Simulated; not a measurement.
# Simulated STM of W(100)-(3x1)-I, hollow site, part 2 of 4

What would an STM show on W(100)-(3x1)-I, hollow site at several biases?

Plane-wave DFT, PBE-D3(BJ), built-in PAW (the session's first sound run).

So far, work function, upper face (eV): step 2 (relaxation) 3.72.

## Step 3: Band densities for the images

This step: plane-wave DFT, PBE-D3(BJ), built-in PAW; Tersoff-Hamann images.

In the Tersoff-Hamann model the current follows the density of the states between the Fermi level and the bias, at the tip's place. That density is a faint tail, so the mesh is dense, empty bands are added and converged tightly, and narrow windows give the spectrum.

The input, input.yaml:

```yaml
crystal:
  lattice:
    - [9.48, 0.0, 0.0]
    - [0.0, 3.16, 0.0]
    - [0.0, 0.0, 25.4246861999]
  atoms:
    - { symbol: W, position: [1.7e-09, 0.0, 0.3343207438] }
    - { symbol: W, position: [0.3333333317, 0.0, 0.3343207438] }
    - { symbol: W, position: [0.6666666667, 0.0, 0.3343207438] }
    - { symbol: W, position: [0.1666666667, 0.5, 0.3964650702] }
    - { symbol: W, position: [0.5000000017, 0.5, 0.3964650702] }
    - { symbol: W, position: [0.8333333317, 0.5, 0.3964650702] }
    - { symbol: W, position: [-0.0020468991, 0.0, 0.4579226821] }
    - { symbol: W, position: [0.3353802325, 0.0, 0.4579226821] }
    - { symbol: W, position: [0.6666666667, 0.0, 0.4581149372] }
    - { symbol: W, position: [0.1666666667, 0.5, 0.5182655335] }
    - { symbol: W, position: [0.5004628897, 0.5, 0.5227534879] }
    - { symbol: W, position: [0.8328704436, 0.5, 0.5227534879] }
    - { symbol: W, position: [0.0131061145, 0.0, 0.5803045734] }
    - { symbol: W, position: [0.3202272189, 0.0, 0.5803045734] }
    - { symbol: W, position: [0.6666666667, 0.0, 0.5781082071] }
    - { symbol: I, position: [0.1666666667, 0.5, 0.6585518805] }
kpoints:
  mp_grid: { grid: [8, 20, 1] }
hamiltonian:
  xc: pbe
  dispersion: d3bj
scf:
  occupations: { method: fermi_dirac, width: 0.05 }
  convergence: { dr2_threshold: 1.0e-09 }
  n_extra_bands: 31
efield:
  axis: 3
  dipole_correction: true
  ramp_position: 0.97
  ramp_width: 0.06
output:
  band_densities:
    - { e_range: [-0.2, 0] }
    - { e_range: [-0.7, 0] }
    - { e_range: [-1.5, 0] }
    - { e_range: [0, 0.2] }
    - { e_range: [0, 0.7] }
    - { e_range: [0, 1.5] }
    - { e_range: [-2.0, -1.8] }
    - { e_range: [-1.8, -1.6] }
    - { e_range: [-1.6, -1.4] }
    - { e_range: [-1.4, -1.2] }
    - { e_range: [-1.2, -1.0] }
    - { e_range: [-1.0, -0.8] }
    - { e_range: [-0.8, -0.6] }
    - { e_range: [-0.6, -0.4] }
    - { e_range: [-0.4, -0.2] }
    - { e_range: [0.2, 0.4] }
    - { e_range: [0.4, 0.6] }
    - { e_range: [0.6, 0.8] }
    - { e_range: [0.8, 1.0] }
    - { e_range: [1.0, 1.2] }
    - { e_range: [1.2, 1.4] }
    - { e_range: [1.4, 1.6] }
    - { e_range: [1.6, 1.8] }
    - { e_range: [1.8, 2.0] }
  band_residual_tolerance: 0.0001
  dos: { projected: true, e_range: [-5, 4] }
  write_potential: true
  write_density: true
  volumetric_format: npy
```

Run with:

```console
$ dft run input.yaml --threads 4 --pin off --max-ram 12288MiB --backend cpu --events-out ev --progress --plain --runs-dir out
```

Numbers of over 12 decimals in the logs are rounded to 6 here.

Log:

```text
[...]
Crystal: 16 atoms, lattice volume = 761.642 Å³
Basis set: ecut = 420 eV, 14913 PW (Γ)
Bands: 145, of which v1, the nominal top of the filled ones, is band 114 counted from 1 (113 counted from 0)
Symmetry: 4 space group operations
[...]
k-points: 55 of 160
[...]
SCF iter   1: F=—  HF=-163279.242586 eV  |F-HF|=—  |Δ(HF+E_count)|=         —  Δρ=6.26e-3  dr2=9.84e-1  ethr=1.77e-3  p=0.086 e·Å  D=2.04e-2 V/Å  ΔV_dip=-0.52 eV  dr2_dipole=9.17e-2  V_vac-E_F(+/−)=3.79/4.31 eV  ⟨swp⟩=9.6  Hψ=37649  notcnv=0  defer=310
[...]
SCF iter  12: F=-163279.150699 eV  HF=-163279.150699 eV  |F-HF|=3.49e-10  |Δ(HF+E_count)|=   1.05e-9  Δρ=1.28e-7  dr2=4.56e-10  ethr=1.00e-12  p=0.085 e·Å  D=2.03e-2 V/Å  ΔV_dip=-0.51 eV  dr2_dipole=6.94e-12  V_vac-E_F(+/−)=3.74/4.25 eV  ⟨swp⟩=19.7  Hψ=32518  notcnv=0
SCF 1 converged in 12 iterations: F = -163279.150699 eV  dr2 = 4.56e-10
[...]
NSCF: frozen V_eff on 19 k-points
efield: sawtooth ramp at fractional position 0.9700 (kept from the solve that this one continues, or follows in the run), width 0.0600; the density the first Hamiltonian is built on has a dipole p = 0.085 e·Å; the dipole correction subtracts the counter field D = 2.03e-2 V/Å, which shifts the + side's vacuum level by -0.51 eV against the − side's; the planar-averaged density in the ramp window peaks in size at 2.7e-6 e/Å³
WARN: The output density's exchange-correlation potential varies sharply where the density is thin. Do not read a vacuum level from v_tot or v_xc, or from such a field of the output density. On a cell that repeats whose density bears no net charge and no dipole along the vacuum's axis use v_es (v_loc + v_h of the components); under efield.dipole_correction with no amplitude use v_es + v_field, which holds any externa [...]
SCF converged after 12 iterations
Free energy (F): -163279.150699 eV
[...]
Internal energy: -163279.013469 eV  (E = F + TS)
E sigma→0 (E₀):  -163279.082084 eV
Entropy (-TS):   -0.137230 eV (-8.577 meV/atom)
Fermi energy:    4.972886 eV
Dipole field:    D = 0.020252 V/Å  (p = 0.085244 e·Å, saw-weighted, corrected)
Work function:   Φ+ = 3.7357 eV   Φ− = 4.2506 eV
[...]
--- Band table (eV; the first three rows and the last of 55) ---
  k-point 0: bands = [... 110 lower, 4.4097, 4.4827, 4.6947, 4.7538, 5.0333, 5.1551, 5.2415, 5.3935, ... 27 higher]
  k-point 1: bands = [... 110 lower, 4.4444, 4.4943, 4.7055, 4.7815, 4.8502, 5.1468, 5.2112, 5.3141, ... 27 higher]
  k-point 2: bands = [... 110 lower, 4.4903, 4.5003, 4.6006, 4.7551, 4.9207, 5.0301, 5.0710, 5.3725, ... 27 higher]
  k-point 54: bands = [... 110 lower, 4.8208, 5.0751, 5.1595, 5.1939, 5.5774, 5.8689, 6.0944, 6.2867, ... 27 higher]
--- Band densities, each state counted as filled ---
  window                                       electrons  max residual (eV)  cut levels
  e_range: [-0.2, 0]                            3.412500             4.3e-6           0
  e_range: [-0.7, 0]                           11.775000             4.3e-6           0
  e_range: [-1.5, 0]                           21.875000             4.3e-6           0
  e_range: [0, 0.2]                             3.025000             2.3e-5           0
  e_range: [0, 0.7]                             9.500000             4.1e-5           0
  e_range: [0, 1.5]                            22.362500             4.1e-5           0
  e_range: [-2, -1.8]                           3.462500             2.2e-6           0
  e_range: [-1.8, -1.6]                         3.325000             2.2e-6           0
  e_range: [-1.6, -1.4]                         3.387500             2.4e-6           0
  e_range: [-1.4, -1.2]                         3.025000             2.3e-6           0
  e_range: [-1.2, -1]                           2.612500             2.2e-6           0
  e_range: [-1, -0.8]                           1.875000             2.2e-6           0
  e_range: [-0.8, -0.6]                         2.337500             2.2e-6           0
  e_range: [-0.6, -0.4]                         3.912500             2.4e-6           0
  e_range: [-0.4, -0.2]                         2.975000             2.4e-6           0
  e_range: [0.2, 0.4]                           2.675000             4.1e-5           0
  e_range: [0.4, 0.6]                           2.462500             3.4e-5           0
  e_range: [0.6, 0.8]                           2.475000             3.2e-5           0
  e_range: [0.8, 1]                             3.700000             3.5e-5           0
  e_range: [1, 1.2]                             2.625000             3.3e-5           0
  e_range: [1.2, 1.4]                           3.225000             3.4e-5           0
  e_range: [1.4, 1.6]                           4.375000             3.5e-5           0
  e_range: [1.6, 1.8]                           3.725000             3.2e-5           0
  e_range: [1.8, 2]                             3.350000             3.4e-5           0
```

Elapsed: 5.3 min, on 4 threads of Intel Xeon Platinum 8259CL at 2.50GHz (Skylake/Cascade Lake), shared host; peak memory 6.5 GiB; 21 min of CPU time.

Numbers from this step:

| Quantity | Value |
| --- | --- |
| energy at zero smearing | -163279.0821 eV |
| work function, upper face | 3.736 eV |
| work function, lower face | 4.251 eV |
| dipole along the normal | 0.08524 e·Å |
| decay constant at -0.2 V | 1.141 Å⁻¹ |
| decay constant at -0.7 V | 1.153 Å⁻¹ |
| decay constant at -1.5 V | 1.186 Å⁻¹ |
| decay constant at +0.2 V | 1.119 Å⁻¹ |
| decay constant at +0.7 V | 1.025 Å⁻¹ |
| decay constant at +1.5 V | 0.9616 Å⁻¹ |
| step between the vacuum levels | -0.5149 eV |

Tip height over the top atom over a1 and a2. Constant current at the density 2.681e-05 e/Å^3, sample bias +1.5 V.

Ten even steps from '_' (3.62 Å) to '@' (4.37 Å):
```
++##@@@@@@@@##++--..______......______..::==
++##@@@@@@@@##++--..______......______..::==
++##@@@@@@@@##++--..______......________::==
++##@@@@@@@@##++--..______......________::==
++##@@@@@@@@##++--..______......________::==
++##@@@@@@@@##++--..______......________::==
++##@@@@@@@@##**--..______......________::==
++##@@@@@@@@##**--..________....________::++
++##@@@@@@@@%%**--..________....________::++
++##@@@@@@@@%%**--..________....________::++
++##@@@@@@@@%%**--..________....________::++
++##@@@@@@@@%%**--..________....________::++
++##@@@@@@@@%%**--..________....________::++
++##@@@@@@@@%%**--..________....________::++
++##@@@@@@@@%%**--..________....________::++
++##@@@@@@@@##**--..________....________::++
++##@@@@@@@@##**--..______......________::==
++##@@@@@@@@##++--..______......________::==
++##@@@@@@@@##++--..______......________::==
++##@@@@@@@@##++--..______......________::==
++##@@@@@@@@##++--..______......________::==
++##@@@@@@@@##++--..______......______..::==
++##@@@@@@@@##++--..______......______..::==
++##@@@@@@@@##++--..______......______..::==
```
Columns: a1 from 0 to 0.984; rows upwards: a2 from 0 to 0.958.

Tip height over the top atom over a1 and a2. Constant current at the density 1.257e-04 e/Å^3, sample bias -0.7 V.

Values in Å, 12 rows by 16 columns, each cell a mean:
```
2.64 2.83 2.95 2.94 2.83 2.60 2.35 2.16 2.00 1.92 1.89 1.91 1.96 2.09 2.27 2.48
2.63 2.82 2.94 2.93 2.81 2.58 2.34 2.15 1.99 1.92 1.89 1.90 1.95 2.08 2.25 2.47
2.60 2.80 2.92 2.91 2.79 2.55 2.30 2.12 1.98 1.91 1.89 1.90 1.94 2.05 2.22 2.43
2.56 2.77 2.89 2.89 2.76 2.51 2.26 2.09 1.96 1.90 1.88 1.89 1.93 2.03 2.18 2.39
2.52 2.74 2.87 2.86 2.73 2.47 2.23 2.07 1.94 1.89 1.88 1.88 1.92 2.01 2.15 2.35
2.49 2.72 2.85 2.85 2.71 2.44 2.20 2.05 1.93 1.89 1.87 1.88 1.91 2.00 2.13 2.32
2.50 2.73 2.86 2.85 2.72 2.45 2.21 2.06 1.94 1.89 1.87 1.88 1.91 2.00 2.14 2.33
2.53 2.75 2.88 2.87 2.74 2.49 2.24 2.08 1.95 1.90 1.88 1.89 1.92 2.02 2.17 2.37
2.58 2.78 2.91 2.90 2.77 2.53 2.28 2.11 1.97 1.91 1.88 1.89 1.94 2.04 2.20 2.41
2.61 2.81 2.93 2.92 2.80 2.57 2.32 2.14 1.98 1.92 1.89 1.90 1.95 2.07 2.24 2.45
2.64 2.83 2.94 2.93 2.82 2.59 2.35 2.16 2.00 1.92 1.89 1.90 1.96 2.08 2.26 2.48
2.64 2.84 2.95 2.94 2.83 2.60 2.36 2.17 2.00 1.93 1.89 1.91 1.96 2.09 2.27 2.49
```
Columns: a1 from 0 to 0.984; rows upwards: a2 from 0 to 0.958.

Tip height over the top atom over a1 and a2. Constant current at the density 2.261e-04 e/Å^3, sample bias -1.5 V.

Ten even steps from '_' (1.70 Å) to '@' (3.00 Å):
```
**##@@@@@@@@##**==::..______________..::--++
**##@@@@@@@@##**==::..______________..::--++
**##@@@@@@@@%%**==::..______________..::--++
**##@@@@@@@@%%**==::..______________..::--++
**##@@@@@@@@%%**==::..______________....--++
**##@@@@@@@@%%**==::..______________....--++
++##@@@@@@@@%%**==::..________________..--++
++##@@@@@@@@%%**--::..________________..--++
++##@@@@@@@@%%**--::..________________..::++
++##@@@@@@@@%%**--....________________..::++
++##@@@@@@@@%%**--..__________________..::++
++##@@@@@@@@%%**--..__________________..::++
++##@@@@@@@@%%**--..__________________..::++
++##@@@@@@@@%%**--....________________..::++
++##@@@@@@@@%%**--::..________________..::++
++##@@@@@@@@%%**--::..________________..--++
++##@@@@@@@@%%**==::..________________..--++
**##@@@@@@@@%%**==::..______________....--++
**##@@@@@@@@%%**==::..______________....--++
**##@@@@@@@@%%**==::..______________..::--++
**##@@@@@@@@%%**==::..______________..::--++
**##@@@@@@@@##**==::..______________..::--++
**##@@@@@@@@##**==::..______________..::--++
**##@@@@@@@@##**==::..______________..::--++
```
Columns: a1 from 0 to 0.984; rows upwards: a2 from 0 to 0.958.

Tip height over the top atom over a1 and a2. Constant current at the density 6.723e-06 e/Å^3, sample bias -1.5 V.

Values in Å, 12 rows by 16 columns, each cell a mean:
```
4.12 4.28 4.37 4.37 4.28 4.08 3.85 3.64 3.48 3.40 3.37 3.39 3.44 3.56 3.76 3.98
4.12 4.28 4.37 4.37 4.28 4.08 3.85 3.64 3.47 3.40 3.37 3.39 3.44 3.56 3.75 3.98
4.12 4.28 4.37 4.36 4.27 4.08 3.84 3.63 3.47 3.40 3.37 3.38 3.43 3.55 3.75 3.97
4.12 4.28 4.37 4.36 4.27 4.07 3.83 3.62 3.46 3.40 3.37 3.38 3.43 3.54 3.74 3.97
4.11 4.28 4.37 4.36 4.27 4.07 3.83 3.61 3.46 3.39 3.37 3.38 3.42 3.54 3.73 3.96
4.11 4.28 4.37 4.36 4.27 4.07 3.82 3.61 3.45 3.39 3.37 3.38 3.42 3.53 3.73 3.96
4.11 4.28 4.37 4.36 4.27 4.07 3.82 3.61 3.45 3.39 3.37 3.38 3.42 3.54 3.73 3.96
4.11 4.28 4.37 4.36 4.27 4.07 3.83 3.62 3.46 3.39 3.37 3.38 3.43 3.54 3.73 3.97
4.12 4.28 4.37 4.36 4.27 4.08 3.84 3.63 3.46 3.40 3.37 3.38 3.43 3.55 3.74 3.97
4.12 4.28 4.37 4.37 4.27 4.08 3.84 3.63 3.47 3.40 3.37 3.39 3.43 3.56 3.75 3.98
4.12 4.28 4.37 4.37 4.28 4.08 3.85 3.64 3.47 3.40 3.37 3.39 3.44 3.56 3.76 3.98
4.12 4.28 4.37 4.37 4.28 4.08 3.85 3.64 3.48 3.41 3.37 3.39 3.44 3.57 3.76 3.98
```
Columns: a1 from 0 to 0.984; rows upwards: a2 from 0 to 0.958.

Density over a1 and a2. Constant height 4 Å over the top atom, sample bias -0.7 V.

Ten even steps from '_' (1.47 × 1e-6 e/Å³) to '@' (9.94 × 1e-6 e/Å³):
```
==**%%@@@@%%**==--....________________..::--
==**%%@@@@%%**==--....________________..::--
==**%%@@@@%%**==::....________________..::--
==**%%@@@@%%**==::..__________________..::--
==**%%@@@@%%**==::..__________________..::--
==**##@@@@%%**==::..__________________..::--
==++##%%%%##**==::..__________________..::--
--++##%%%%##++==::..__________________..::--
--++##%%%%##++==::..__________________..::--
--++##%%%%##++--::..__________________....--
--++##%%%%##++--::..__________________....--
--++##%%%%##++--::..__________________....--
--++##%%%%##++--::..__________________....--
--++##%%%%##++--::..__________________....--
--++##%%%%##++==::..__________________..::--
--++##%%%%##++==::..__________________..::--
==++##%%%%##**==::..__________________..::--
==**##@@@@%%**==::..__________________..::--
==**%%@@@@%%**==::..__________________..::--
==**%%@@@@%%**==::..__________________..::--
==**%%@@@@%%**==::....________________..::--
==**%%@@@@%%**==--....________________..::--
==**%%@@@@%%**==--....________________..::--
==**%%@@@@%%**==--....________________..::--
```
Columns: a1 from 0 to 0.984; rows upwards: a2 from 0 to 0.958.

The local density of states 4 A over the top atom by energy, zero at the Fermi level; values in e/(Å³ eV):

```tsv
energy (eV)	mean over the cell	over I (atom 16)	over W (atom 13)
-1.90	1.7e-6	6.9e-6	1.6e-6
-1.70	2.6e-6	1.1e-5	2.4e-6
-1.50	5.1e-6	1.9e-5	5.6e-6
-1.30	3.4e-6	1.2e-5	3.7e-6
-1.10	3.5e-6	1.3e-5	3.9e-6
-0.90	2.2e-6	7.4e-6	2.3e-6
-0.70	2.6e-6	7.0e-6	2.6e-6
-0.50	9.0e-6	1.8e-5	1.2e-5
-0.30	5.3e-6	1.2e-5	6.9e-6
-0.10	4.7e-6	9.1e-6	6.2e-6
0.10	4.5e-6	1.2e-5	5.6e-6
0.30	1.0e-5	2.8e-5	1.2e-5
0.50	1.6e-5	4.4e-5	1.9e-5
0.70	2.0e-5	4.7e-5	2.3e-5
0.90	3.2e-5	6.3e-5	3.4e-5
1.10	1.8e-5	3.4e-5	1.8e-5
1.30	2.1e-5	4.5e-5	2.3e-5
1.50	2.2e-5	5.0e-5	2.7e-5
1.70	2.6e-5	6.0e-5	3.3e-5
1.90	2.9e-5	5.5e-5	4.0e-5
```

States from 0 to 1.5 eV. Table of planar mean of the window's density by height over the top atom:

```tsv
height over the top atom (Å)	planar mean of the window's density (e/Å³)
1.50	0.00291
1.75	0.00187
2.00	0.00119
2.25	7.5e-4
2.50	4.7e-4
2.75	2.9e-4
3.00	1.8e-4
3.25	1.1e-4
3.50	7.0e-5
3.75	4.3e-5
4.00	2.7e-5
4.25	1.7e-5
4.50	1.0e-5
4.75	6.3e-6
5.00	3.9e-6
5.25	2.4e-6
5.50	1.5e-6
5.75	9.5e-7
6.00	6.0e-7
6.25	3.8e-7
6.50	2.4e-7
6.75	1.5e-7
7.00	9.6e-8
```

Projected DOS per atom over height of the atomic layer and energy from the Fermi level. Layers: W3 W3 W3 W3 W3 I from below.

Ten even steps from '0' (0.12 states/eV) to '9' (2.29 states/eV), each cell a mean:
```
245541
235541
345551
744330
744230
623150
412140
612150
911160
821261
410120
422240
534350
434341
655561
454541
486841
132322
133423
565432
222213
024315
```
Columns: height of the atomic layer (Å) from 8.5 to 16.7 (not evenly spaced); rows upwards: energy from the Fermi level (eV) from -4.97 to 2.94.

Band density in the ca plane at fractional y = 0.500, with atoms of W and I within 0.2 Å of it.

Values in units of 1e-2 Å⁻³, 13 rows by 16 columns, each cell a mean:
```
1.4 0.5 0.4 0.4 0.3 0.2 0.4 0.6 0.2 0.1 0.0 0.0 0.0 0.0 0.0 0.0
0.5 0.5 1.1 0.4 0.4 0.9 0.5 0.2 0.1 0.1 0.0 0.0 0.0 0.0 0.0 0.0
0.5 0.6 1.2 0.4 0.4 0.9 0.7 0.3 0.2 0.1 0.0 0.0 0.0 0.0 0.0 0.0
1.2 0.6 0.4 0.4 0.4 0.3 0.5 1.4 0.7 0.1 0.0 0.0 0.0 0.0 0.0 0.0
1.5 0.4 0.3 0.4 0.4 0.1 0.4 1.8 0.9 0.1 0.0 0.0 0.0 0.0 0.0 0.0
0.7 0.7 1.0 0.4 0.4 0.7 0.6 0.6 0.4 0.1 0.0 0.0 0.0 0.0 0.0 0.0
0.4 0.4 1.2 0.3 0.4 1.0 0.6 0.2 0.1 0.1 0.0 0.0 0.0 0.0 0.0 0.0
1.0 0.6 0.7 0.4 0.3 0.5 0.5 0.4 0.2 0.1 0.0 0.0 0.0 0.0 0.0 0.0
1.7 0.4 0.2 0.4 0.3 0.1 0.3 0.8 0.2 0.1 0.0 0.0 0.0 0.0 0.0 0.0
1.1 0.7 0.7 0.4 0.4 0.5 0.5 0.6 0.2 0.2 0.1 0.0 0.0 0.0 0.0 0.0
0.4 0.5 1.2 0.4 0.7 1.2 0.7 0.2 0.1 0.2 0.1 0.0 0.0 0.0 0.0 0.0
0.7 0.6 1.0 0.4 0.5 0.9 0.6 0.4 0.2 0.2 0.1 0.0 0.0 0.0 0.0 0.0
1.6 0.5 0.3 0.4 0.3 0.2 0.3 0.8 0.2 0.2 0.1 0.0 0.0 0.0 0.0 0.0
```
Columns run along c (16.0 Å, from fractional 0.30 to 0.93 of the cell), rows up along a (9.5 Å). Atoms in or near the plane, at fractional coordinates: W at (0.40, 0.17), W at (0.40, 0.50), W at (0.40, 0.83), W at (0.52, 0.17), W at (0.52, 0.50), W at (0.52, 0.83), I at (0.66, 0.17).

(Continued in part 3 of 4.)

[Logs are printed without paths, hosts, clocks, repeated set-up lines and the standing remarks that a program may print on its own settings, such as how far it seeks lower states.]

[Hosts, paths, dates, database ids (printed as entryN), source tags and the programs' standing remarks are cut or masked in the printed files.]
